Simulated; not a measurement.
# Thickness series of a Mg/MoS2/ZrN junction, part 5 of 6

How fast does the current through Mg/MoS2/ZrN fall with each added layer? The lower electrode is Mg hcp(0001), the upper one ZrN rock salt(111); the barrier is MoS2 3R layers (two layers in the relaxed core). In the first transport cell, after relaxation, the nearest pair of electrode and barrier is Mg–S at 2.58 Å, along the normal, at the lower face and N–S at 3.24 Å, at a slant, too long for a bond, at the upper one. A gap without bonds adds to the barrier. All share a net of side 3.17 Å, which strains the lower electrode by -0.6 %, the upper one by -2.5 % and the barrier by +0.0 %, against typed lattice constants near PBE's. The first steps treat the bulk electrodes alone.

PBE+D3(BJ) DFT, plane waves, PAW files (the session's first sound run).

So far, transmission at the Fermi level (a spin, zone mean): step 5 (transmission over a wide range of energy) 5.7e-4; step 6 (conductance, atomic planes in the barrier 3, gap between the electrodes 8.39 Å) 0.00728; step 7 (conductance on a fine mesh, 32 atoms) 5.1e-4.

**8. Conductance on a fine mesh, atomic planes in the barrier 9, gap between the electrodes 20.3 Å**

Level of this step: PBE DFT, plane waves, PAW files; ballistic transmission by layer matching between semi-infinite leads.

System of this step: Mg/MoS2/ZrN. The cell holds 35 atoms: 11 Mg, 6 S, 3 Mo, 8 N and 7 Zr. Its edges and angles: a = 3.170 Å, b = 3.170 Å, c = 77.734 Å, α = 90.0°, β = 90.0°, γ = 120.0°. Regions: left electrode, 11 atoms (11 Mg); barrier, 9 atoms (6 S and 3 Mo); right electrode, 15 atoms (8 N and 7 Zr). Vacuum lies along c.

Barrier layers are added or taken out in the middle, and the relaxed faces stay.

Contents of input.yaml:

```yaml
crystal:
  lattice:
    - [3.17, 0.0, 0.0]
    - [-1.585, 2.74530053, 0.0]
    - [0.0, 0.0, 77.7337350376]
  atoms:
    - { symbol: Mg, position: [0.0, 0.0, 0.0900509926] }
    - { symbol: Mg, position: [0.33333333, 0.66666667, 0.1225321804] }
    - { symbol: Mg, position: [0.0, 0.0, 0.1550133682] }
    - { symbol: Mg, position: [0.33333333, 0.66666667, 0.187494556] }
    - { symbol: Mg, position: [0.0, 0.0, 0.2199757437] }
    - { symbol: Mg, position: [0.33333333, 0.66666667, 0.2524569315] }
    - { symbol: Mg, position: [0.0, 0.0, 0.2849381193] }
    - { symbol: Mg, position: [0.33333333, 0.66666667, 0.3174193071] }
    - { symbol: Mg, position: [0.0, 0.0, 0.3499004949] }
    - { symbol: Mg, position: [0.33333333, 0.66666667, 0.3823816827] }
    - { symbol: Mg, position: [0.0, 0.0, 0.4143616553] }
    - { symbol: S, position: [0.0, 0.0, 0.4475908743] }
    - { symbol: Mo, position: [0.66666667, 0.33333333, 0.4678509545] }
    - { symbol: S, position: [0.0, 0.0, 0.4879395044] }
    - { symbol: S, position: [0.66666667, 0.33333333, 0.5244533958] }
    - { symbol: Mo, position: [0.33333333, 0.66666667, 0.5444406041] }
    - { symbol: S, position: [0.66666667, 0.33333333, 0.564529154] }
    - { symbol: S, position: [0.33333333, 0.66666667, 0.6010430454] }
    - { symbol: Mo, position: [0.0, 0.0, 0.6210302537] }
    - { symbol: S, position: [0.33333333, 0.66666667, 0.6411071945] }
    - { symbol: "N", position: [0.66666667, 0.33333333, 0.6754449593] }
    - { symbol: Zr, position: [0.0, 0.0, 0.6867213173] }
    - { symbol: "N", position: [0.33333333, 0.66666667, 0.7038926781] }
    - { symbol: Zr, position: [0.66666667, 0.33333333, 0.7210640389] }
    - { symbol: "N", position: [0.0, 0.0, 0.7382353996] }
    - { symbol: Zr, position: [0.33333333, 0.66666667, 0.7554067604] }
    - { symbol: "N", position: [0.66666667, 0.33333333, 0.7725781212] }
    - { symbol: Zr, position: [0.0, 0.0, 0.789749482] }
    - { symbol: "N", position: [0.33333333, 0.66666667, 0.8069208427] }
    - { symbol: Zr, position: [0.66666667, 0.33333333, 0.8240922035] }
    - { symbol: "N", position: [0.0, 0.0, 0.8412635643] }
    - { symbol: Zr, position: [0.33333333, 0.66666667, 0.8584349251] }
    - { symbol: "N", position: [0.66666667, 0.33333333, 0.8756062858] }
    - { symbol: Zr, position: [0.0, 0.0, 0.8927776466] }
    - { symbol: "N", position: [0.33333333, 0.66666667, 0.9099490074] }
kpoints:
  mp_grid: { grid: [12, 12, 1] }
scf:
  occupations: { method: fermi_dirac, width: 0.1 }
  max_iter: 150
hamiltonian:
  xc: pbe
output:
  transmission:
    kmesh: [30, 30]
    e_range: [-0.26, 0.27]
    de: 0.0375
    leads: [[4, 6], [27, 29]]
```

The run is started by

```
> dft run input.yaml --threads 4 --pin off --max-ram 10240MiB --backend cpu --events-out ev --progress --plain --runs-dir out
```

Numbers of over 12 decimals in the logs are rounded to 6 here.

Log:

```text
[...]
Crystal: 35 atoms, lattice volume = 676.486 Å³
Basis set: ecut = 420 eV, 13183 PW (Γ)
Bands: 191, of which v1, the nominal top of the filled ones, is band 156 counted from 1 (155 counted from 0)
Symmetry: 6 space group operations
[...]
k-points: 19 of 144 (time reversal used)
[...]
channels       : 8.944444e-1 a spin
[...]
slowest decay  : 0.0148 /Å at (0.2333, 0.1000)
[...]
filled         : 30.0 meV under the level at which it is neutral
    channels       : 1.300000e0 a spin
[...]
slowest decay  : 0.1694 /Å at (0.3333, 0.3000)
  junction   : crystal 0 to crystal 1, 19.06 to 61.23 Å
    transmission   : 2.962879e-5 a spin
[...]
resistance     : 4.5786e1 Ω µm² beyond half of each lead's own
[key lines of the parts left out:]
SCF converged after 16 iterations
Free energy (F): -73829.325992 eV
Fermi energy:    8.241626 eV
```

Wall time 4.7 min (4 threads of Arm Neoverse V2, shared host); peak memory 3.7 GiB.

One spin. The transmission, zone mean by energy, zero at the Fermi level:

```
energy (eV)  transmission, zone mean
     -0.260                   3.3e-5
     -0.223                   3.0e-5
     -0.185                   1.8e-5
     -0.147                   1.7e-5
     -0.110                   1.7e-5
     -0.072                   1.9e-5
     -0.035                   2.1e-5
      0.003                   3.0e-5
      0.040                   2.3e-5
      0.077                   2.9e-5
      0.115                   3.5e-5
      0.152                   4.1e-5
      0.190                   5.3e-5
      0.228                   4.7e-5
      0.265                   3.8e-5
```

G = 2.2e10 S/m² (1/G = 45.8 Ω µm²), 0.043 times the step before of this kind. The largest error estimate is 40 %, from the mesh across the current. In the worse lead the potential repeats within 34 meV, which the program flags as too much for a lead, so G carries that doubt.

**9. Side by side**

Times are for 4 threads of Arm Neoverse V2, shared host. Results by setting:

| no. | gap between the electrodes (Å) | junction conductance (S/m²) | resistance-area product beyond the leads (Ω um²) | time | memory (GiB) |
| --- | --- | --- | --- | --- | --- |
| 1 | 8.39 | 6.44e12 | 0.1542 | 3.1 min | 2.7 |
| 2 | 14.34 | 5.12e11 | 1.952 | 3.8 min | 3.2 |
| 3 | 20.3 | 2.18e10 | 45.79 | 4.7 min | 3.7 |

The runs together. Table of transmission, zone mean by energy, zero at the Fermi level:

| energy (eV) | 8.39 | 14.34 | 20.3 |
| --- | --- | --- | --- |
| -0.260 | 0.00552 | 0.00238 | 3.3e-5 |
| -0.223 | 0.00578 | 0.00208 | 3.0e-5 |
| -0.185 | 0.00605 | 0.00107 | 1.8e-5 |
| -0.147 | 0.00605 | 0.00111 | 1.7e-5 |
| -0.110 | 0.00622 | 0.00110 | 1.7e-5 |
| -0.072 | 0.00632 | 7.8e-4 | 1.9e-5 |
| -0.035 | 0.00668 | 5.4e-4 | 2.1e-5 |
| 0.003 | 0.00728 | 5.1e-4 | 3.0e-5 |
| 0.040 | 0.00771 | 5.8e-4 | 2.3e-5 |
| 0.077 | 0.00855 | 5.9e-4 | 2.9e-5 |
| 0.115 | 0.00887 | 5.7e-4 | 3.5e-5 |
| 0.152 | 0.00961 | 6.6e-4 | 4.1e-5 |
| 0.190 | 0.0107 | 8.6e-4 | 5.3e-5 |
| 0.228 | 0.0113 | 7.7e-4 | 4.7e-5 |
| 0.265 | 0.0109 | 6.4e-4 | 3.8e-5 |

**10. Decay with thickness**

This step: Fit of the logarithm of the conductance against the barrier's thickness, from PBE DFT, plane waves, PAW files.

No new run: the logarithm is fitted against the thickness.

This step gave:

| Property | Result |
| --- | --- |
| decay constant of the conductance | 0.48 Å⁻¹ |
| r.m.s. misfit of ln G | 0.15 |

From the end points alone, β = ln(6.44e+12 / 2.18e+10) / 11.91 Å = 5.69 / 11.91 Å = 0.48 Å⁻¹. One end point carries an error estimate of 40 %; a factor of 1.4 on it would move β by 0.03 Å⁻¹.

**11. A repeat with changed settings, 32 atoms: output.transmission.temperature = 400.0**

This step: PBE DFT, plane waves, PAW files; ballistic transmission by layer matching between semi-infinite leads; changed: output.transmission.temperature = 400.0.

System of this step: Mg/MoS2/ZrN. The cell holds 32 atoms: 11 Mg, 4 S, 2 Mo, 8 N and 7 Zr. Its edges and angles: a = 3.170 Å, b = 3.170 Å, c = 71.780 Å, α = 90.0°, β = 90.0°, γ = 120.0°. Regions: left electrode, 11 atoms (11 Mg); barrier, 6 atoms (4 S and 2 Mo); right electrode, 15 atoms (8 N and 7 Zr). Vacuum lies along c.

It is meant to test how the leads' temperature enters. Where the input is shown as a difference, that is against the step before, not the twin.

Contents of input.yaml:

```yaml
crystal:
  lattice:
    - [3.17, 0.0, 0.0]
    - [-1.585, 2.74530053, 0.0]
    - [0.0, 0.0, 71.78013551]
  atoms:
    - { symbol: Mg, position: [0.0, 0.0, 0.0975200165] }
    - { symbol: Mg, position: [0.33333333, 0.66666667, 0.1326952642] }
    - { symbol: Mg, position: [0.0, 0.0, 0.1678705119] }
    - { symbol: Mg, position: [0.33333333, 0.66666667, 0.2030457595] }
    - { symbol: Mg, position: [0.0, 0.0, 0.2382210072] }
    - { symbol: Mg, position: [0.33333333, 0.66666667, 0.2733962549] }
    - { symbol: Mg, position: [0.0, 0.0, 0.3085715026] }
    - { symbol: Mg, position: [0.33333333, 0.66666667, 0.3437467502] }
    - { symbol: Mg, position: [0.0, 0.0, 0.3789219979] }
    - { symbol: Mg, position: [0.33333333, 0.66666667, 0.4140972456] }
    - { symbol: Mg, position: [0.0, 0.0, 0.4487297063] }
    - { symbol: S, position: [0.0, 0.0, 0.4847150285] }
    - { symbol: Mo, position: [0.66666667, 0.33333333, 0.5066555235] }
    - { symbol: S, position: [0.0, 0.0, 0.5284102612] }
    - { symbol: S, position: [0.66666667, 0.33333333, 0.5679526936] }
    - { symbol: Mo, position: [0.33333333, 0.66666667, 0.5895976841] }
    - { symbol: S, position: [0.66666667, 0.33333333, 0.6113398498] }
    - { symbol: "N", position: [0.0, 0.0, 0.648525663] }
    - { symbol: Zr, position: [0.33333333, 0.66666667, 0.6607373065] }
    - { symbol: "N", position: [0.66666667, 0.33333333, 0.6793328971] }
    - { symbol: Zr, position: [0.0, 0.0, 0.6979284876] }
    - { symbol: "N", position: [0.33333333, 0.66666667, 0.7165240781] }
    - { symbol: Zr, position: [0.66666667, 0.33333333, 0.7351196687] }
    - { symbol: "N", position: [0.0, 0.0, 0.7537152592] }
    - { symbol: Zr, position: [0.33333333, 0.66666667, 0.7723108497] }
    - { symbol: "N", position: [0.66666667, 0.33333333, 0.7909064403] }
    - { symbol: Zr, position: [0.0, 0.0, 0.8095020308] }
    - { symbol: "N", position: [0.33333333, 0.66666667, 0.8280976213] }
    - { symbol: Zr, position: [0.66666667, 0.33333333, 0.8466932119] }
    - { symbol: "N", position: [0.0, 0.0, 0.8652888024] }
    - { symbol: Zr, position: [0.33333333, 0.66666667, 0.883884393] }
    - { symbol: "N", position: [0.66666667, 0.33333333, 0.9024799835] }
kpoints:
  mp_grid: { grid: [12, 12, 1] }
scf:
  occupations: { method: fermi_dirac, width: 0.1 }
  max_iter: 150
hamiltonian:
  xc: pbe
output:
  transmission:
    kmesh: [12, 12]
    e_range: [-2.5, 2.5]
    de: 0.1
    leads: [[4, 6], [24, 26]]
    temperature: 400.0
  dos: { projected: true, e_range: [-6, 5], de: 0.05 }
  write_potential: true
  write_density: true
  volumetric_format: npy
```

Log:

```text
[...]
Crystal: 32 atoms, lattice volume = 624.674 Å³
Basis set: ecut = 420 eV, 12167 PW (Γ)
Bands: 175, of which v1, the nominal top of the filled ones, is band 143 counted from 1 (142 counted from 0)
Symmetry: 6 space group operations
[...]
k-points: 19 of 144 (time reversal used)
[...]
SCF iter   1: F=—  HF=-67072.251314 eV  |F-HF|=—  |Δ(HF+E_count)|=         —  Δρ=2.52e-2  dr2=2.30e3  ethr=1.77e-3  ⟨swp⟩=10.3  Hψ=16894  notcnv=0  defer=3
[...]
SCF iter  14: F=-67066.607764 eV  HF=-67066.607764 eV  |F-HF|=7.01e-8  |Δ(HF+E_count)|=   6.43e-9  Δρ=1.30e-6  dr2=8.33e-8  ethr=3.50e-11  ⟨swp⟩=20.9  Hψ=13251  notcnv=0
SCF 1 converged in 14 iterations: F = -67066.607764 eV  dr2 = 8.33e-8
[...]
transmission: 130 of 1292 steps passed
transmission: 260 of 1292 steps passed
[...]
transmission: 1292 of 1292 steps passed
[...]
SCF converged after 14 iterations
Free energy (F): -67066.607764 eV
[...]
Internal energy: -67066.249017 eV  (E = F + TS)
E sigma→0 (E₀):  -67066.428390 eV
Entropy (-TS):   -0.358747 eV (-11.211 meV/atom)
Fermi energy:    7.957259 eV
[...]
--- Band table (eV; the first three rows and the last of 19) ---
  k-point 0: bands = [... 139 lower, 7.6307, 7.6307, 7.6494, 7.9891, 7.9891, 8.0219, 8.2081, 8.2279, ... 28 higher]
  k-point 1: bands = [... 139 lower, 7.3730, 7.6181, 7.6859, 7.8664, 8.0151, 8.1324, 8.1596, 8.2927, ... 28 higher]
  k-point 2: bands = [... 139 lower, 7.3103, 7.4708, 7.5617, 7.6146, 7.7751, 8.3733, 8.4227, 8.4569, ... 28 higher]
  k-point 18: bands = [... 139 lower, 7.8441, 7.9054, 7.9055, 8.0427, 8.1841, 8.2446, 8.2935, 8.3433, ... 28 higher]
--- Transmission ---
  basis      : 85 plane waves across, 68 finite elements along
  points     : 19, standing for a mesh of 12 x 12
[...]
channels       : 8.819444e-1 a spin
[...]
slowest decay  : 0.0265 /Å at (0.1667, 0.1667)
[...]
channels       : 1.375000e0 a spin
[...]
slowest decay  : 0.3762 /Å at (0.3333, 0.3333)
  junction   : crystal 0 to crystal 1, 19.06 to 55.59 Å
    transmission   : 5.680765e-4 a spin
[...]
```

The job ended after 2.9 min (4 threads; peak memory 3.8 GiB; 11 min of CPU time).

Numbers from this step:

```yaml
free_energy: -67066.6078 eV
fermi_energy: 7.957 eV
transmission_at_the_fermi_level_a_spin_zone_mean: 5.68e-4
channels_of_the_lower_lead: 0.8819
channels_of_the_upper_lead: 1.375
potential_step_in_the_upper_lead: 66.2 meV
```

One spin. The transmission, zone mean by energy, zero at the Fermi level:

energy (eV), transmission, zone mean and a bar:
```
    -2.50      0.015 ####
    -2.40      0.041 ###########
    -2.30      0.022 ######
    -2.20      0.068 ###################
    -2.00      0.046 #############
    -1.80      0.005 #
    -1.50      0.018 #####
    -1.30      0.022 ######
    -1.10      0.010 ###
    -0.80      0.002 
    -0.60      0.001 
    -0.40      0.004 #
    -0.10      0.001 
     0.00      0.001 
     0.10      0.001 
     0.40      0.001 
     0.60      0.002 
     0.80      0.002 
     1.10      0.013 ####
     1.30      0.015 ####
     1.50      0.016 ####
     1.80      0.017 #####
     1.90      0.057 ################
     2.00      0.018 #####
     2.30      0.107 ##############################
     2.50      0.068 ###################
```

One spin. Table of open channels, zone mean by energy, zero at the Fermi level:

```
energy (eV)  lower lead  upper lead
      -2.50       0.840       0.188
      -2.40       0.840       0.271
      -2.20       0.882       0.312
      -2.10       0.882       0.396
      -2.00       0.965       0.396
      -1.80        1.05       0.396
      -1.70        1.05       0.438
      -1.60        1.04       0.521
      -1.40           1       0.729
      -1.30        1.08       0.729
      -1.10       0.958       0.729
      -1.00       0.965       0.812
      -0.90       0.965       0.812
      -0.70       0.688       0.938
      -0.60       0.757        1.03
      -0.50       0.840        1.03
      -0.30       0.840        1.15
      -0.20        1.01        1.17
      -0.10       0.799        1.29
       0.00       0.882        1.38
       0.10       0.882        1.38
       0.20       0.812        1.33
       0.30       0.896        1.42
       0.50       0.979        1.54
       0.60        1.23         1.5
       0.70        1.27        1.62
       0.90        1.27        1.67
       1.00        1.23        1.83
       1.10        1.23        1.71
       1.30        1.27        1.62
       1.40        1.27        1.79
       1.60        1.23        1.67
       1.70        1.34        1.67
       1.80        1.30        1.68
       2.00        1.26        2.06
       2.10        1.34        1.85
       2.20        1.34        2.01
       2.40        1.51        2.35
       2.50        1.55        2.39
```

Transmission over k1 and k2. At 0.0000 eV from the Fermi level; zeros and values more than six decades under the largest are shown at that floor.

log10 of the mean of each cell; the least values stand at a floor. Values, 12 rows by 12 columns:
```
-5.3 -8.0 -3.5 -2.9 -2.9 -3.5 -8.0 -5.3 -4.5 -8.0 -8.0 -4.5
-8.0 -3.5 -3.4 -3.0 -8.0 -3.0 -3.4 -3.5 -8.0 -8.0 -8.0 -8.0
-3.9 -2.9 -3.0 -8.0 -3.0 -3.0 -8.0 -3.0 -2.9 -3.9 -8.0 -8.0
-8.0 -2.9 -8.0 -3.0 -4.5 -4.0 -4.5 -3.0 -8.0 -2.9 -8.0 -4.5
-5.3 -3.5 -3.0 -3.0 -4.0 -2.4 -2.4 -4.0 -3.0 -3.0 -3.5 -5.3
-4.5 -8.0 -3.4 -8.0 -4.5 -2.4 -2.0 -2.4 -4.5 -8.0 -3.4 -8.0
-5.3 -5.3 -3.5 -3.0 -3.0 -4.0 -2.4 -2.4 -4.0 -3.0 -3.0 -3.5
-8.0 -4.5 -8.0 -2.9 -8.0 -3.0 -4.5 -4.0 -4.5 -3.0 -8.0 -2.9
-3.9 -8.0 -8.0 -3.9 -2.9 -3.0 -8.0 -3.0 -3.0 -8.0 -3.0 -2.9
-8.0 -8.0 -8.0 -8.0 -8.0 -3.5 -3.4 -3.0 -8.0 -3.0 -3.4 -3.5
-5.3 -4.5 -8.0 -8.0 -4.5 -5.3 -8.0 -3.5 -2.9 -2.9 -3.5 -8.0
-4.5 -5.3 -8.0 -3.9 -8.0 -5.3 -4.5 -5.3 -8.0 -3.9 -8.0 -5.3
```
Columns: k1 (b1) from -0.5 to 0.417; rows upwards: k2 (b2) from -0.5 to 0.417.

Open channels of the lower lead over k1 and k2. At 0.0000 eV from the Fermi level.

Ten even steps from '0' (0.00) to '9' (3.00):
```
603333066006
033303330090
333033033300
030333330306
633333333336
603033333030
663333333333
060303333303
300333033033
009003330333
660066033330
660306660306
```
Columns: k1 (b1) from -0.5 to 0.417; rows upwards: k2 (b2) from -0.5 to 0.417.

Open channels of the upper lead over k1 and k2. At 0.0000 eV from the Fermi level.

Ten even steps from '_' (0.00) to '@' (3.00):
```
------****--------------
--------**----------__--
****----****----****----
--******--**--******----
------****@@@@****------
----------@@@@@@--------
--------****@@@@****----
------******--**--******
**----****----****----**
----__----------**------
----------------****----
------**----------**----
```
Columns: k1 (b1) from -0.5 to 0.417; rows upwards: k2 (b2) from -0.5 to 0.417.

Projected DOS an atom over height of the atomic layer and energy from the Fermi level. Layers: Mg Mg Mg Mg Mg Mg Mg Mg Mg Mg Mg S Mo S S Mo S N Zr N Zr N Zr N Zr N Zr N Zr N Zr N; projections on atoms miss part of the total, and the computed bands can run out at the top of the range; a column is the mean of 2 neighbouring layers, the last of those left over.

Values in states/eV, 22 rows by 16 columns, each cell a mean:
```
0.10 0.09 0.08 0.10 0.09 0.30 0.94 1.62 0.47 0.19 0.61 0.79 0.91 0.71 0.50 0.36
0.08 0.07 0.07 0.08 0.09 0.17 0.67 1.68 0.37 0.14 0.46 0.49 0.41 0.46 0.35 0.26
0.11 0.09 0.09 0.08 0.09 0.24 1.05 0.95 0.20 0.11 0.51 0.49 0.40 0.45 0.40 0.25
0.11 0.10 0.07 0.07 0.09 0.37 1.68 0.19 0.07 0.11 0.54 0.38 0.40 0.46 0.48 0.20
0.16 0.14 0.13 0.15 0.13 0.44 1.51 0.04 0.06 0.08 0.43 0.34 0.37 0.41 0.36 0.21
0.16 0.15 0.18 0.16 0.16 0.25 0.72 0.02 0.06 0.08 0.37 0.30 0.32 0.31 0.39 0.20
0.11 0.12 0.14 0.13 0.09 0.10 0.20 0.05 0.08 0.07 0.28 0.30 0.35 0.28 0.34 0.42
0.14 0.13 0.11 0.12 0.18 0.12 0.14 0.22 0.21 0.10 0.22 0.31 0.31 0.31 0.39 2.16
0.17 0.16 0.16 0.17 0.18 0.12 0.10 0.62 0.91 0.26 0.15 0.27 0.23 0.27 0.20 1.06
0.23 0.18 0.16 0.16 0.19 0.13 0.11 1.18 1.94 0.61 0.19 0.16 0.18 0.19 0.18 0.94
0.24 0.19 0.19 0.19 0.19 0.16 0.18 0.57 1.31 0.61 0.24 0.20 0.17 0.15 0.14 0.57
0.30 0.30 0.29 0.27 0.26 0.25 0.88 0.78 0.68 0.13 0.08 0.11 0.13 0.10 0.12 0.87
0.33 0.29 0.29 0.28 0.24 0.33 1.13 0.94 0.64 0.16 0.06 0.05 0.07 0.09 0.14 0.81
0.29 0.25 0.25 0.28 0.26 0.30 0.38 0.79 0.78 0.43 0.12 0.07 0.05 0.06 0.06 0.15
0.28 0.28 0.29 0.26 0.30 0.45 0.90 0.62 0.44 0.21 0.12 0.11 0.10 0.08 0.05 0.04
0.24 0.24 0.25 0.28 0.22 0.53 1.11 1.09 0.58 0.28 0.25 0.25 0.25 0.24 0.18 0.07
0.28 0.26 0.28 0.26 0.26 0.71 1.02 0.87 0.60 1.11 0.62 0.42 0.45 0.56 0.63 0.20
0.23 0.32 0.27 0.28 0.29 0.38 0.61 1.11 0.73 1.81 0.73 0.68 0.59 0.67 1.17 0.31
0.20 0.20 0.21 0.22 0.21 0.48 1.06 0.51 0.32 0.89 1.20 1.39 1.50 1.20 1.67 0.31
0.20 0.22 0.19 0.19 0.23 0.41 0.63 0.38 0.35 0.93 1.67 1.46 1.43 1.50 1.53 0.24
0.18 0.20 0.23 0.22 0.19 0.43 0.49 0.78 0.50 0.24 0.90 1.06 1.09 1.07 0.73 0.10
0.16 0.18 0.17 0.18 0.19 0.85 1.04 1.13 0.33 0.34 0.71 0.61 0.56 0.65 0.55 0.11
```
Columns: height of the atomic layer (Å) from 8.26 to 64.1 (not evenly spaced); rows upwards: energy from the Fermi level (eV) from -6 to 2.65.

The temperature enters the conductance and not T(E) itself. This run's window or step doesn't suffice for the thermal average, so it gives no conductance.

[end of part 5 of 6]

[Logs are printed without paths, hosts, clocks, repeated set-up lines and the standing remarks that a program may print on its own settings, such as how far it seeks lower states.]

[Hosts, paths, dates, database ids (printed as entryN), source tags and the programs' standing remarks are cut or masked in the printed files.]
